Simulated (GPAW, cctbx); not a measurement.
# Bonding in RuW2Se4S2 as X-rays see it

Question: by how much does bonding change the X-ray structure factors of RuW2Se4S2, how firmly does DFT give the change, and what does a routine refinement make of it?

The start was made by putting kin elements into a known structure type; the compound need not exist, or be stable, in this form. All numbers below are calculated.

### 1. Relax the structure

The density hangs on the geometry, so cell and atoms are relaxed first, with the symmetry held. The cutoff is set higher than for the density because stress converges slowly with plane waves.

Settings: GPAW 26.7.0, PBE, 570 eV, 5×5×1 k-points (along the axes of the calculation cell), Fermi–Dirac width 0.05 eV, BFGS to 0.03 eV/Å.

```text
cell
1.0
     3.339000000    0.000000000    0.000000000
    -1.669500000    2.891658823    0.000000000
     0.000000000    0.000000000   30.196000000
W Ru Se S
2 1 4 2
Direct
0.666666667 0.333333333 0.229600000
0.666666667 0.333333333 0.770400000
0.000000000 0.000000000 0.000000000
0.000000000 0.000000000 0.282300000
0.000000000 0.000000000 0.822200000
0.000000000 0.000000000 0.177800000
0.000000000 0.000000000 0.717700000
0.666666667 0.333333333 0.941000000
0.666666667 0.333333333 0.059000000
```

```console
$ OMP_NUM_THREADS=1 mpirun -n 4 gpaw python run.py > gpaw.log
```

```text
BFGS:    0      -56.747776        3.050339
BFGS:    1      -57.172243        2.912070
BFGS:    2      -58.132207        2.106954
BFGS:    3      -58.504037        0.814960
...
BFGS:    6      -58.576399        0.050722
BFGS:    7      -58.576547        0.030319
BFGS:    8      -58.576617        0.029908
cell  3.3201 3.3201 29.9839  90.00 90.00 120.00
volume 286.239 A^3, largest force 0.015 eV/A, largest stress 0.15 GPa
```

After 8 steps the volume has changed by -1.8 % and the energy by -1.829 eV; the largest stress left is 0.15 GPa. It took 3.6 min on 4 cores of Arm Neoverse V1 (shared host), peak memory 1.4 GiB.

Relaxed structure: P-6m2 (no. 187), a = 3.3201 Å, b = 3.3201 Å, c = 29.9839 Å, α = 90.00°, β = 90.00°, γ = 120.00°.

```
atom  mult.    x    y       z
  W1      2  2/3  1/3  0.2299
 Ru1      1    0    0       0
 Se1      2    0    0  0.2859
 Se2      2    0    0  0.8261
  S1      2  2/3  1/3  0.9531
```

### 2. The all-electron density

X-rays see the whole electron density, so the PAW density is rebuilt with its core regions. Subtracting spherical free atoms from the same code cancels the cores and leaves the deformation density Δρ, the part due to bonding.

Settings: PBE, 450 eV, 7×7×1 k-points (along the axes of the calculation cell), Fermi–Dirac width 0.05 eV; primitive cell of 9 atoms.

```console
$ OMP_NUM_THREADS=1 mpirun -n 4 gpaw python run.py > gpaw.log
```

```text
|iter:   1|       0s |  -59.701346 | +0.15 |       |
|iter:   2|       2s |  -59.319963 | -1.34 | -1.16 |
|iter:   3|       3s |  -58.679765 | -1.63 | -1.23 |
...
|iter:  13|      21s |  -58.420914c| -6.70 | -5.26c|
|iter:  14|      22s |  -58.420915c| -7.10 | -5.59c|
|iter:  15|      24s |  -58.420915c| -7.51c| -6.21c|
```

```text
grid (36, 36, 294)  electrons 360.000  moved by bonding 2.040 e
deformation density beyond 0.5 A of the nuclei: max 0.668, min -0.461 e/A^3
atom        x       y       z   Voronoi charge  moment
W 1    0.6667  0.3333  0.2299      0.100       0.00
W 2    0.6667  0.3333  0.7701      0.100       0.00
Ru3    0.0000  0.0000  0.0000      0.169       0.00
Se4    0.0000  0.0000  0.2859     -0.049       0.00
Se5    0.0000  0.0000  0.8261     -0.052       0.00
Se6    0.0000  0.0000  0.1739     -0.052       0.00
Se7    0.0000  0.0000  0.7141     -0.049       0.00
S 8    0.6667  0.3333  0.9531     -0.084       0.00
S 9    0.6667  0.3333  0.0469     -0.084       0.00
mean inner potential of superposed free atoms 12.271 V
total magnetic moment 0.000 muB
```

Deformation density in a plane through the shortest contact of the Ru atom at the origin, in 0.01 e/Å³ (clipped at ±99); x from -1.6 to 4.0 Å, y from 2.4 down to -2.4 Å:

```text
  0  -1  -1   0   3   4   .   .  -4   2   1   0   0   0   0  -2
 -1  -1  -1   0   1   0   .   .  -4   3   2   1   0   0   0   0
 -1  -1   0   2   6  10   3  -8  -3   1   1   1   1   0  -1  -1
 -1   0   1   3   6  11  10   2  -1   0   1   3   2   0  -1  -1
  0   1   3   9  -3 -10   3   3   1  -3  -4   0   0  -1  -2  -2
  0  -1  -5  28   . -14   7   4   6  -4 -12   .  -7  -4  -2  -1
  0  -3 -17 -37   .   . -33   2  13   4   .   .  -2  -1  -1  -1
  0  -1  -1  15   .  62   6   3  10   5  -1   .  12   4   0   0
  0   0   0  -7 -21   5   6   3   3   1   1   7   7   3   0   0
  0   0   0  -2  -3   1   2   1   0  -1   0   1   2   1   0   0
  0   0   0   0   0   1   0   0  -1  -1  -1   0   0   0   0   0
  1  -1  -1  -1  -1  -1  -1  -1  -1  -1   0   0   0   0  -1  -1
  1  -1  -1  -2  -1  -1  -1  -1   0   0   0   0   0  -1  -1  -1
```

Atoms in or within 0.15 Å of the plane: Ru (0.0, 0.0), S (2.4, 0.0), S (0.7, 2.3) Å. Dots mark points within about 0.45 Å of a nucleus; large values next to them are atomic features.

S gains most (-0.08 e) and Ru loses most (+0.17 e), in averages over each element's sites, as electronegativity suggests. Such charges fall far short of formal ones, since overlapping free atoms already put density on their neighbours. Along the shortest contact from the Ru atom at the map's origin, Ru–S at 2.38 Å, Δρ is +0.11 e/Å³ at the midpoint and highest, +0.13, 1.36 Å from Ru (points within 0.5 Å of a nucleus left out): a bond charge, the mark of covalency, pulled towards S. At the midpoints of other shortest contacts it is +0.10 (W–Se, 2.55 Å), -0.01 (S–S, 2.81 Å), +0.02 (W–W, 3.32 Å) and +0.01 (Ru–Ru, 3.32 Å) e/Å³. Point values carry grid noise of about 0.01 e/Å³. The run needed 15 iterations, 35 s.

### 3. From the density to structure factors

The Fourier components of Δρ, added to those of the free atoms, give the static X-ray structure factors; the Mott–Bethe relation turns them into the Fourier components V of the potential that fast electrons feel.

```text
static structure factors of the conventional cell: F in electrons, V (Mott-Bethe) in volts
   h  k  l      d  |F| table  |F| free   |F| DFT   change   |V| free  |V| DFT  change %
   0  0  1 29.9839   109.016   109.025   109.040    0.015     4.341    4.123     -5.0
   0  0  2 14.9919   171.858   171.891   171.974    0.083     4.454    4.154     -6.7
   0  0  3  9.9946    15.359    15.352    15.377    0.025     0.260    0.300     15.3
   0  0  4  7.4960   198.614   198.586   198.871    0.285     5.964    5.707     -4.3
   0  0  5  5.9968   113.994   113.972   114.166    0.194     3.149    3.037     -3.5
   0  0  6  4.9973    19.285    19.263    19.356    0.093     0.080    0.118     46.4
   0  0  7  4.2834     5.148     5.134     5.166    0.033     0.441    0.451      2.2
   0  0  8  3.7480    31.848    31.763    31.659   -0.104     0.007    0.016        -
   0  0  9  3.3315    29.901    29.732    29.421   -0.311     0.551    0.495    -10.0
   0  0 10  2.9984     5.868     5.829     5.822   -0.007     0.014    0.015        -
   1  0  0  2.8753   150.714   150.704   151.002    0.299     3.903    3.862     -1.0
   1  0  1  2.8622    45.317    45.295    45.355    0.061     1.360    1.347     -1.0
   1  0  2  2.8238    90.875    90.765    90.594   -0.171     1.440    1.441      0.0
   1  0  3  2.7632    42.674    42.566    42.349   -0.218     0.574    0.601      4.7
```

The largest X-ray change is -0.31 e on 009, 1.0 % of |F|. For electrons V goes as (Z − F)/g², so a change of F counts against Z − F, which is small at low angle and wherever the atoms' terms cancel: |V| of 003 moves by +15.3 % (0.26 to 0.30 V) against +0.2 % in |F|. The last three rows still change by up to 0.22 e; the table stops while the angles are still low. The tabulated Hartree–Fock atoms differ from the free DFT atoms by up to 0.17 e, so the choice of reference atom matters too.

### 4. How cheap can the run be?

Cutoff and k-mesh: one is changed at a time, to find what the result needs.

| run | ΔF 009 (e) | ΔF 100 (e) | ΔF 004 (e) | q(S) (e) | moved (e) | time |
| --- | --- | --- | --- | --- | --- | --- |
| 450 eV 7×7×1 | -0.311 | +0.299 | +0.285 | -0.084 | 2.040 | 35 s |
| 250 eV 7×7×1 | -0.323 | +0.284 | +0.277 | -0.087 | 2.107 | 15 s |
| 350 eV 7×7×1 | -0.312 | +0.296 | +0.284 | -0.083 | 2.041 | 21 s |
| 750 eV 7×7×1 | -0.312 | +0.298 | +0.285 | -0.084 | 2.047 | 60 s |
| 450 eV 3×3×1 | -0.307 | +0.261 | +0.290 | -0.096 | 1.938 | 23 s |
| 450 eV 4×4×1 | -0.300 | +0.293 | +0.291 | -0.081 | 2.029 | 23 s |

Within 0.01 e of the base on all three: 350 eV 7×7×1 and 750 eV 7×7×1. The largest error, 0.038 e, comes with 450 eV 3×3×1. Times are from shared hosts.

### 5. What a spherical-atom refinement makes of it

Routine crystallography fits spherical atoms. To see the bias, intensities are simulated from tabulated atoms plus the DFT change ΔF, so that bonding alone can misfit (13254 reflections of the full sphere, merged to the counts below, to 0.45 Å, 0.5 % proportional noise plus counting noise, assumed isotropic U as listed, Δρ smeared by the mean U) and refined with cctbx over different ranges.

| range | data | R1 | GooF | U W1 (true 0.0025) | U Ru1 (true 0.003) | U Se1 (true 0.0033) | U Se2 (true 0.0033) | largest shift (Å) | Δρ max, min (e/Å³) |
| --- | --- | --- | --- | --- | --- | --- | --- | --- | --- |
| all data | 1478 | 0.0039 | 1.03 | 0.0025 | 0.0030 | 0.0033 | 0.0033 | 0.0003 | 0.37, -0.32 |
| low resolution, d > 0.84 | 276 | 0.0033 | 1.15 | 0.0025 | 0.0029 | 0.0032 | 0.0032 | 0.0006 | 0.14, -0.14 |
| high order, d < 0.75 | 1101 | 0.0044 | 1.00 | 0.0025 | 0.0030 | 0.0033 | 0.0033 | 0.0000 | 0.31, -0.28 |
| occupancies free, d > 0.7 | 453 | 0.0033 | 1.09 | 0.0025 | 0.0028 | 0.0032 | 0.0032 | 0.0006 | 0.20, -0.16 |

With all data GooF is 1.03, so at this noise the bonding hardly shows; the top residual peak lies 0.87 Å from S and 2.98 Å from Ru. No U is off by more than 3 s.u. at low resolution. With W1 held at 1 and the scale free, the other occupancies refine to Ru1 0.997(0.001), Se1 0.999(0.001), Se2 1.000(0.001) and S1 0.998(0.003), on sites that are all full: they absorb part of the misfit, and only ratios to the fixed site mean anything.

### 6. Answer

Bonding moves 2.04 e in the primitive cell of RuW2Se4S2 and changes the structure factors of the conventional cell in the table above by at most 0.31 e (009, 1.0 %). The shortest bond, Ru–S, has Δρ = +0.11 e/Å³ at its midpoint, a covalent bond charge. Within 0.01 e of the base on all three: 350 eV 7×7×1 and 750 eV 7×7×1. The largest error, 0.038 e, comes with 450 eV 3×3×1. With all data GooF is 1.03, so at this noise the bonding hardly shows. Limits: static density, frozen cores, no spin–orbit coupling.

[Outputs are excerpts: Python notices, other lines and further rows are left out; steps that failed or that the build refused (PBEsol, TPSS) are not shown.]

[Logs are printed without paths, hosts, clocks, repeated set-up lines and the standing remarks that a program may print on its own settings, such as how far it seeks lower states.]
